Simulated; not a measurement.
**Blue phosphorene bilayer (AA) in a perpendicular field**

Aim: how the blue phosphorene bilayer (AA) screens a field along its normal, and what the field does to its bands. A positive field points along +c.

Method: plane-wave DFT, LDA, built-in PAW.

## 1. Set-up

The cell holds 4 atoms: 4 P. Its edges and angles: a = 3.280 Å, b = 3.280 Å, c = 23.680 Å, α = 90.0°, β = 90.0°, γ = 120.0°. Regions: layer 1: blue phosphorene, 2 atoms (2 P); layer 2: blue phosphorene, 2 atoms (2 P). Vacuum lies along c.

## 2. Relaxation

The starting cell is a guess, so the in-plane lattice and the atoms are relaxed first, with the slab cut off from its images along the normal. The program lengthens the vector along the normal by itself, so c and the volume that it reports differ from the typed ones.

input.yaml

```yaml
crystal:
  lattice:
    - [3.28, 0.0, 0.0]
    - [-1.64, 2.8405633244, 0.0]
    - [0.0, 0.0, 23.68]
  atoms:
    - { symbol: P, position: [0.6666666667, 0.3333333333, 0.3800675676] }
    - { symbol: P, position: [0.3333333333, 0.6666666667, 0.4324324324] }
    - { symbol: P, position: [0.6666666667, 0.3333333333, 0.5675675676] }
    - { symbol: P, position: [0.3333333333, 0.6666666667, 0.6199324324] }
  periodic: [true, true, false]
kpoints:
  mp_grid: { grid: [12, 12, 1] }
hamiltonian:
  xc: lda
scf:
  occupations: { method: fermi_dirac, width: 0.05 }
  convergence: { dr2_threshold: 1.0e-09 }
relax:
  f_tol: 0.004
  max_steps: 90
  cell: {}
output:
  write_potential: true
  write_density: true
  volumetric_format: npy
```

On the command line:

```bash
$ dft run input.yaml --threads 2 --pin off --max-ram 3072MiB --backend cpu --events-out ev --progress --plain --runs-dir out
```

Numbers of over 12 decimals in the logs are rounded to 6 here.

The log of the run:

```text
Warning: crystal.periodic: the lattice vector that does not repeat stood 0.000° off the slab's normal, 23.680 Å along it as the deck builds it. The run solves the slab on a vector along the normal, 35.160 Å long, with every atom where it was (on the deck's vector they left 18.00 Å outside them, and the widest stretch free of ions among them is 3.20 Å). A fractional position that the run reports is one of the run's ce [...]
Warning: relax.cell: scf.convergence.dr2_threshold = 1e-9 eV is looser than the 1.62692628103e-10 eV advised for a relaxation that steers and ends on the stress (1e-10 eV for each atom of the cell: 4, times the square of relax.cell.stress_2d_tol = 0.05 N/m over 15.7 Å (the atoms' height at the walk's start and 5 Å past either face), 3.189e-2 GPa, over a crystal's default 0.05). What an SCF threshold leaves in a stress goes as its square root, and in the free energy as the threshold itself, and one threshold admits the most on a small cell: [figures from the program's tests cut] Set scf.convergence.dr2_threshold to 1.62692628103e-10 eV or tighter. [rest of the remark cut]
crystal.periodic: the lattice vector that does not repeat stood 0.000° off the slab's normal, 23.680 Å along it as the deck builds it. The run solves the slab on a vector along the normal, 35.160 Å long, with every atom where it was (on the deck's vector they left 18.00 Å outside them, and the widest stretch free of ions among them is 3.20 Å). A fractional position that the run reports is one of the run's cell, which [...]
Engine: dft, aarch64-unknown-linux-gnu
Pseudopotentials: kind: paw
Pseudopotential: P, paw, valence charge 5, recommended cutoff 420 eV (normal), P.paw
Functional definition: SPW92
  exchange = slater_x
  correlation = pw_c
Crystal: 4 atoms, lattice volume = 327.587 Å³
Basis set: ecut = 420 eV, 6537 PW (Γ)
Bands: 14, of which v1, the nominal top of the filled ones, is band 10 counted from 1 (9 counted from 0)
Symmetry: 12 space group operations
Space group: P-3m1 (ITA 164), of the structure as read, at distance tolerance 6.9e-5 Å
k-points: 19 of 144
Non-local potential: P, projectors of the file, l = 0: 2, l = 1: 2, l = 2: 2
PAW form: soft (Blöchl's): semilocal exchange-correlation on the pseudo side does not see the compensation charge
PAW frozen core: P, regenerated for the run's functional, and the local potential with it (the file was generated under x = pbe(κ = 0.804, μ = 0.219515), c = pbe(β = 0.066725))
PAW one-centre angular grid: P, 110 points (default); XC on 64 Gauss nodes
Initial density: superposition of atomic densities (neutral atoms: chi_scale 0, normalization atom), corrected by the library's trained network
Initial wavefunctions: pseudopotential atomic-orbital guess
Functional: x = slater, c = lda
SCF iter   1: F=—  HF=-2903.452160 eV  |F-HF|=—  |Δ(HF+E_count)|=         —  Δρ=2.53e-3  dr2=4.06e-2  ethr=1.77e-3  ⟨swp⟩=12.7  Hψ=2924  notcnv=0
preconditioner: auto → Resta (q_TF=auto, 1.712 Å⁻¹)  ε∞=2.1  [insulator: Δε(μ)=0.883 eV  Ē_g=8.681 eV  σ=0.050 eV  W_gap=1.00  n_scr=18 (ndim 8)  ℏωp=9.2 eV  f_vac=0.713  D(μ)=0.00/eV (n_scr^D=0)  ε∞_Penn≈2.1  vacuum switching on, ρ_ref=5.5e-3 e/Å³]
SCF iter   2: F=—  HF=-2903.450298 eV  |F-HF|=—  |Δ(HF+E_count)|=   1.86e-3  Δρ=1.64e-3  dr2=2.80e-2  ethr=2.03e-4  ⟨swp⟩=3.8  Hψ=700  notcnv=0
SCF iter   3: F=—  HF=-2903.447193 eV  |F-HF|=—  |Δ(HF+E_count)|=   3.10e-3  Δρ=9.03e-4  dr2=4.28e-3  ethr=1.40e-4  ⟨swp⟩=2.3  Hψ=447  notcnv=0
SCF iter   4: F=—  HF=-2903.446988 eV  |F-HF|=—  |Δ(HF+E_count)|=   2.05e-4  Δρ=2.55e-4  dr2=4.41e-4  ethr=2.14e-5  ⟨swp⟩=2.8  Hψ=466  notcnv=0
SCF iter   5: F=—  HF=-2903.446986 eV  |F-HF|=—  |Δ(HF+E_count)|=   1.99e-6  Δρ=7.67e-5  dr2=2.58e-5  ethr=2.20e-6  ⟨swp⟩=2.7  Hψ=508  notcnv=0
SCF iter   6: F=—  HF=-2903.446982 eV  |F-HF|=—  |Δ(HF+E_count)|=   4.28e-6  Δρ=1.91e-5  dr2=2.23e-6  ethr=1.29e-7  ⟨swp⟩=2.9  Hψ=526  notcnv=0
SCF iter   7: F=—  HF=-2903.446966 eV  |F-HF|=—  |Δ(HF+E_count)|=   1.61e-5  Δρ=6.05e-6  dr2=2.37e-7  ethr=1.12e-8  ⟨swp⟩=3.3  Hψ=607  notcnv=0
SCF iter   8: F=—  HF=-2903.446966 eV  |F-HF|=—  |Δ(HF+E_count)|=   5.28e-8  Δρ=1.93e-6  dr2=2.08e-8  ethr=1.19e-9  ⟨swp⟩=2.8  Hψ=499  notcnv=0
SCF iter   9: F=-2903.446966 eV  HF=-2903.446966 eV  |F-HF|=6.44e-10  |Δ(HF+E_count)|=   5.24e-9  Δρ=3.54e-7  dr2=7.86e-10  ethr=5.00e-12  ⟨swp⟩=10.8  Hψ=2622  notcnv=0
SCF 1 converged in 9 iterations: F = -2903.446966 eV  dr2 = 7.86e-10
  greatest PAW one-centre occupation: 0.814 electrons in one spin orbital (limit 2), on the P atom at site 3 (counted from 0), in its partial waves of l = 0
relax step   1: F+E_penalty+E_count = -2903.44696562 eV  Δ(F+E_penalty+E_count) = +0.000e0 eV  max|allowed force component| = 2.042e-1 eV/Å  Δτ_max = 0.0000 Å  P = -3.411 N/m  Ω = 327.587 Å³  fix = [c, alpha, beta]  reactions: c +0.000 N/m  (9 SCF iters, accepted)
Crystal: 4 atoms, lattice volume = 316.205 Å³
Basis set: ecut = 420 eV, 6285 PW (Γ)
Initial density: handed on by an earlier stage of this run
Initial wavefunctions: those handed on with the density
iter 1 solved again at ethr=4.70e-4 eV; its pass at ethr=3.10e-3 eV (dr2=9.39e-2 eV) is discarded
SCF iter   1: F=—  HF=-2903.479343 eV  |F-HF|=—  |Δ(HF+E_count)|=         —  Δρ=6.75e-3  dr2=9.53e-2  ethr=4.70e-4  ⟨swp⟩=2.1  Hψ=3267  notcnv=0
preconditioner: auto → LDOS  [insulator: Δε(μ)=0.258 eV  Ē_g=8.814 eV  σ=0.050 eV  W_gap=0.79  n_scr=18 (ndim 8)  ℏωp=9.3 eV  f_vac=0.719  D(μ)=0.18/eV (n_scr^D=2)  ε∞_Penn≈2.1  β→1.0]
SCF iter   2: F=—  HF=-2903.480085 eV  |F-HF|=—  |Δ(HF+E_count)|=   7.43e-4  Δρ=2.55e-3  dr2=1.27e-1  ethr=4.70e-4  ⟨swp⟩=3.4  Hψ=643  notcnv=0
SCF iter   3: F=—  HF=-2903.465509 eV  |F-HF|=—  |Δ(HF+E_count)|=   1.46e-2  Δρ=1.42e-3  dr2=4.41e-2  ethr=4.70e-4  ⟨swp⟩=3.9  Hψ=666  notcnv=0
SCF iter   4: F=—  HF=-2903.460541 eV  |F-HF|=—  |Δ(HF+E_count)|=   4.97e-3  Δρ=5.03e-4  dr2=4.50e-3  ethr=2.20e-4  ⟨swp⟩=1.8  Hψ=467  notcnv=0
SCF iter   5: F=—  HF=-2903.459959 eV  |F-HF|=—  |Δ(HF+E_count)|=   5.82e-4  Δρ=9.19e-5  dr2=1.09e-4  ethr=2.25e-5  ⟨swp⟩=2.4  Hψ=441  notcnv=0
SCF iter   6: F=—  HF=-2903.459951 eV  |F-HF|=—  |Δ(HF+E_count)|=   8.22e-6  Δρ=1.64e-5  dr2=3.98e-6  ethr=5.45e-7  ⟨swp⟩=3.2  Hψ=577  notcnv=0
SCF iter   7: F=—  HF=-2903.459951 eV  |F-HF|=—  |Δ(HF+E_count)|=   1.04e-8  Δρ=2.71e-6  dr2=1.92e-8  ethr=1.99e-8  ⟨swp⟩=3.4  Hψ=568  notcnv=0
SCF iter   8: F=—  HF=-2903.459934 eV  |F-HF|=—  |Δ(HF+E_count)|=   1.69e-5  Δρ=1.04e-6  dr2=9.26e-9  ethr=9.60e-11  ⟨swp⟩=3.3  Hψ=666  notcnv=0
[...]
Crystal: 4 atoms, lattice volume = 317.864 Å³
Basis set: ecut = 420 eV, 6345 PW (Γ)
iter 1 solved again at ethr=3.35e-4 eV; its pass at ethr=3.10e-3 eV (dr2=6.70e-2 eV) is discarded
SCF iter   1: F=—  HF=-2903.491706 eV  |F-HF|=—  |Δ(HF+E_count)|=         —  Δρ=5.57e-3  dr2=6.73e-2  ethr=3.35e-4  ⟨swp⟩=2.3  Hψ=3257  notcnv=0
preconditioner: auto → Resta (q_TF=auto, 1.721 Å⁻¹)  ε∞=2.1  [insulator: Δε(μ)=0.832 eV  Ē_g=8.785 eV  σ=0.050 eV  W_gap=1.00  n_scr=18 (ndim 8)  ℏωp=9.3 eV  f_vac=0.709  D(μ)=0.00/eV (n_scr^D=0)  ε∞_Penn≈2.1  vacuum switching on, ρ_ref=5.6e-3 e/Å³]
SCF iter   2: F=—  HF=-2903.484679 eV  |F-HF|=—  |Δ(HF+E_count)|=   7.03e-3  Δρ=2.75e-3  dr2=3.37e-2  ethr=3.35e-4  ⟨swp⟩=2.8  Hψ=474  notcnv=0
SCF iter   3: F=—  HF=-2903.483759 eV  |F-HF|=—  |Δ(HF+E_count)|=   9.20e-4  Δρ=1.80e-3  dr2=2.99e-2  ethr=1.69e-4  ⟨swp⟩=3.3  Hψ=526  notcnv=0
SCF iter   4: F=—  HF=-2903.479965 eV  |F-HF|=—  |Δ(HF+E_count)|=   3.79e-3  Δρ=1.95e-4  dr2=1.07e-4  ethr=1.49e-4  ⟨swp⟩=2.3  Hψ=389  notcnv=0
SCF iter   5: F=—  HF=-2903.480170 eV  |F-HF|=—  |Δ(HF+E_count)|=   2.05e-4  Δρ=1.16e-4  dr2=1.01e-4  ethr=5.33e-7  ⟨swp⟩=3.7  Hψ=642  notcnv=0
SCF iter   6: F=—  HF=-2903.480144 eV  |F-HF|=—  |Δ(HF+E_count)|=   2.53e-5  Δρ=1.80e-5  dr2=5.85e-7  ethr=5.03e-7  ⟨swp⟩=2.6  Hψ=488  notcnv=0
SCF iter   7: F=—  HF=-2903.480129 eV  |F-HF|=—  |Δ(HF+E_count)|=   1.58e-5  Δρ=1.18e-5  dr2=7.84e-7  ethr=2.93e-9  ⟨swp⟩=3.5  Hψ=658  notcnv=0
SCF iter   8: F=—  HF=-2903.480128 eV  |F-HF|=—  |Δ(HF+E_count)|=   1.93e-7  Δρ=1.58e-6  dr2=1.29e-8  ethr=2.93e-9  ⟨swp⟩=2.5  Hψ=461  notcnv=0
SCF iter   9: F=-2903.480128 eV  HF=-2903.480128 eV  |F-HF|=1.55e-10  |Δ(HF+E_count)|=   4.49e-9  Δρ=1.17e-7  dr2=2.16e-10  ethr=5.00e-12  ⟨swp⟩=10.2  Hψ=2571  notcnv=0
SCF 3 converged in 9 iterations: F = -2903.480128 eV  dr2 = 2.16e-10
relax step   3: F+E_penalty+E_count = -2903.48012833 eV  Δ(F+E_penalty+E_count) = -2.019e-2 eV  max|allowed force component| = 2.648e-1 eV/Å  Δτ_max = 0.1472 Å  P = -0.890 N/m  Ω = 317.864 Å³  energy of the carried Pulay correction = +7.104e-4 eV  fix = [c, alpha, beta]  reactions: c -0.000 N/m  (9 SCF iters, accepted)
[...]
relax step   4: F+E_penalty+E_count = -2903.48401489 eV  Δ(F+E_penalty+E_count) = -3.887e-3 eV  max|allowed force component| = 1.382e-1 eV/Å  Δτ_max = 0.0086 Å  P = -0.448 N/m  Ω = 316.812 Å³  energy of the carried Pulay correction = +7.885e-4 eV  fix = [c, alpha, beta]  reactions: c -0.000 N/m  (7 SCF iters, accepted)
[...]
relax step   5: F+E_penalty+E_count = -2903.48543853 eV  Δ(F+E_penalty+E_count) = -1.424e-3 eV  max|allowed force component| = 5.913e-3 eV/Å  Δτ_max = 0.0082 Å  P = -0.018 N/m  Ω = 315.967 Å³  energy of the carried Pulay correction = +8.515e-4 eV  fix = [c, alpha, beta]  reactions: c -0.000 N/m  (7 SCF iters, accepted)
[...]
relax step   6: F+E_penalty+E_count = -2903.48545411 eV  Δ(F+E_penalty+E_count) = -1.557e-5 eV  max|allowed force component| = 3.647e-4 eV/Å  Δτ_max = 0.0033 Å  P = -0.001 N/m  Ω = 315.909 Å³  energy of the carried Pulay correction = +8.558e-4 eV  fix = [c, alpha, beta]  reactions: c -0.000 N/m  (6 SCF iters, accepted)
Initial wavefunctions: pseudopotential atomic-orbital guess (no wavefunctions were taken with the density)
iter 1 solved again at ethr=3.33e-7 eV; its pass at ethr=3.10e-3 eV (dr2=6.67e-5 eV) is discarded
SCF iter   1: F=—  HF=-2903.484802 eV  |F-HF|=—  |Δ(HF+E_count)|=         —  Δρ=1.98e-5  dr2=1.12e-7  ethr=3.33e-7  ⟨swp⟩=5.4  Hψ=4318  notcnv=0
SCF iter   2: F=—  HF=-2903.484784 eV  |F-HF|=—  |Δ(HF+E_count)|=   1.80e-5  Δρ=1.01e-5  dr2=2.90e-8  ethr=5.58e-10  ⟨swp⟩=3.8  Hψ=731  notcnv=0
SCF iter   3: F=—  HF=-2903.484784 eV  |F-HF|=—  |Δ(HF+E_count)|=   8.66e-8  Δρ=3.93e-7  dr2=2.49e-9  ethr=1.45e-10  ⟨swp⟩=2.0  Hψ=453  notcnv=0
SCF iter   4: F=-2903.484784 eV  HF=-2903.484784 eV  |F-HF|=5.23e-10  |Δ(HF+E_count)|=  3.25e-10  Δρ=1.67e-7  dr2=5.76e-10  ethr=5.00e-12  ⟨swp⟩=15.5  Hψ=2637  notcnv=0
SCF 7 converged in 4 iterations: F = -2903.484784 eV  dr2 = 5.76e-10
relax step   7: F+E_penalty+E_count = -2903.48478378 eV  Δ(F+E_penalty+E_count) = +6.703e-4 eV  max|allowed force component| = 5.637e-4 eV/Å  Δτ_max = 0.0000 Å  P = -0.017 N/m  Ω = 315.909 Å³  fix = [c, alpha, beta]  reactions: c -0.000 N/m  stress off target by 1.67e-2 N/m on what of the cell is left free  SCF on the basis re-selected at this cell (its energy is not comparable with the rows above)  (4 SCF iters)
basis re-selected at this cell: Δ(F+E_penalty+E_count) = +6.703e-4 eV, ΔP = -0.015 N/m vs the last step (what re-selecting the basis moved, of the pressure what is left beyond the Pulay correction that the steps carried, after the strain that the cell walked since its last selection, with what the two solves' SCF thresholds leave and, on support functions, any second-order correction that the steps lacked; it is no m [...]
WARN: The output density's exchange-correlation potential varies sharply where the density is thin. Do not read a vacuum level from v_tot or v_xc, or from such a field of the output density. On a cell that repeats whose density bears no net charge and no dipole along the vacuum's axis use v_es (v_loc + v_h of the components); under efield.dipole_correction with no amplitude use v_es + v_field, which holds any externa [...]
SCF converged after 4 iterations
Free energy (F): -2903.484784 eV
Harris-Foulkes:  -2903.484784 eV  (|F-HF|=5.23e-10)
Internal energy: -2903.484754 eV  (E = F + TS)
E sigma→0 (E₀):  -2903.484769 eV
Entropy (-TS):   -0.000029 eV (-0.007 meV/atom)
Fermi energy:    -5.261593 eV
--- Per-component energies (eV) ---
  E_band       = -233.828731
  E_kinetic    = 281.474236
  E_local      = -24867.080152  (includes V_loc(G=0)·N_el)
  E_nonlocal   = 141.661726
  E_hartree    = 12242.751126
  E_xc         = -243.613668
  E_vxc        = -242.103062  (∫ρ·V_xc dr)
  E_paw        = -2160.256580  (= ΣΔE_a)
  E_vpaw       = -33.285689  (= ΣTr[D̂ρ^β])
  E_aug_tail   = 0.000013  (compensation charges beyond the density's cutoff)
  E_ewald      = 11701.109138
  E_core_change = 0.469406  (= ΣΔE_core)
  E_smearing   = -0.000029  (= −TS)
  E_closure    = 0.000000  (closes the sum)
  Σ components = -2903.484784   (vs F -2903.484784, Δ=0.00e0)
--- Forces (eV/Å), atoms counted from 1 ---
  atom   1  P      0.00000000     0.00000000    -0.00009182
  atom   2  P     -0.00000000    -0.00000000     0.00056365
  atom   3  P      0.00000000     0.00000000    -0.00056365
  atom   4  P      0.00000000    -0.00000000     0.00009182
  max |Σ_I F_I| component: 7.40e-17 eV/Å
--- 2D stress c σ (N/m, compression-positive) ---
       -0.016679      -0.000000       0.000000
       -0.000000      -0.016679       0.000000
        0.000000       0.000000      -0.000000
  P = ½ c Tr σ = -0.0167 N/m
--- Band table (eV; the first three rows and the last of 19) ---
  k-point 0: bands = [... 6 lower, -6.4030, -6.3504, -6.3504, -5.8610, -2.3623, -2.3623, -2.3347, -2.3347]
  k-point 1: bands = [... 6 lower, -7.2611, -6.6735, -6.6167, -5.8008, -2.6823, -2.6410, -2.0202, -1.9964]
  k-point 2: bands = [... 6 lower, -7.3752, -7.2487, -7.1858, -5.7212, -3.4295, -3.3225, -1.4017, -1.2773]
  k-point 18: bands = [... 6 lower, -8.5338, -8.5338, -7.8451, -7.8451, -4.9128, -3.9970, -1.5572, -1.5572]
  the weakly bound empty levels are not read free of the cell's end (no_gap_told)
--- Relaxed structure (6 steps of the walk, 6 accepted, 1 SCFs on fresh bases) ---
  F+E_penalty+E_count = -2903.48478378 eV   max|allowed force component| = 5.637e-4 eV/Å   (the final SCF, on the basis selected at the relaxed cell)
  cell:  # Å, volume = 315.9092 Å³
    - [3.221005, 0.0, 0]
    - [-1.610503, 2.789472, 0]
    - [0, 0, 35.159999996928]
  atoms:
    - { symbol: P, position: [0.666667, 0.333333, 0.256984] }
    - { symbol: P, position: [0.333333, 0.666667, 0.292280] }
    - { symbol: P, position: [0.666667, 0.333333, 0.381212] }
    - { symbol: P, position: [0.333333, 0.666667, 0.416508] }
```

Elapsed: 42 s, on 2 threads of Arm Neoverse N1, shared host; peak memory 0.48 GiB.

The steps of the relaxation:

```
step  energy less that of the first step (eV)  largest force component (eV/Å)  volume (Å³)
   1                                   0.0000                          0.2042       327.59
   2                                  -0.0130                          0.4955       316.21
   3                                  -0.0332                          0.2648       317.86
   4                                  -0.0370                          0.1382       316.81
   5                                  -0.0385                          0.0059       315.97
   6                                  -0.0385                          0.0004       315.91
  7*                                  -0.0378                          0.0006       315.91
```

Relaxation steps marked * repeat the geometry before them on a plane-wave basis chosen anew for their cell, so energy and pressure can jump there.

Forces are held to the 12 operations that the run works with; a distortion that breaks them can't arise in this run.

```
cell as run  before  after  change
      a (Å)   3.280  3.221  -1.8 %
      b (Å)   3.280  3.221  -1.8 %
```

The atoms that moved most (Å, along periodic axes as changes of fractional coordinates times the final cell, across vacuum about the mean position):

```
atom     dx     dy      dz  length
  P3  0.000  0.000  -0.037   0.037
  P2  0.000  0.000   0.037   0.037
  P1  0.000  0.000   0.036   0.036
  P4  0.000  0.000  -0.036   0.036
```

The lattice constant a goes from 3.280 to 3.221 Å.

[end of part 1 of 3]

[Logs are printed without paths, hosts, clocks, repeated set-up lines and the standing remarks that a program may print on its own settings, such as how far it seeks lower states.]

[Hosts, paths, dates, database ids (printed as entryN), source tags and the programs' standing remarks are cut or masked in the printed files.]

[Maps of the electrostatic potential energy from the program leave out the sawtooth potential of an applied field or a dipole correction, so their vacuum need not be flat; planar profiles and work functions include it.]
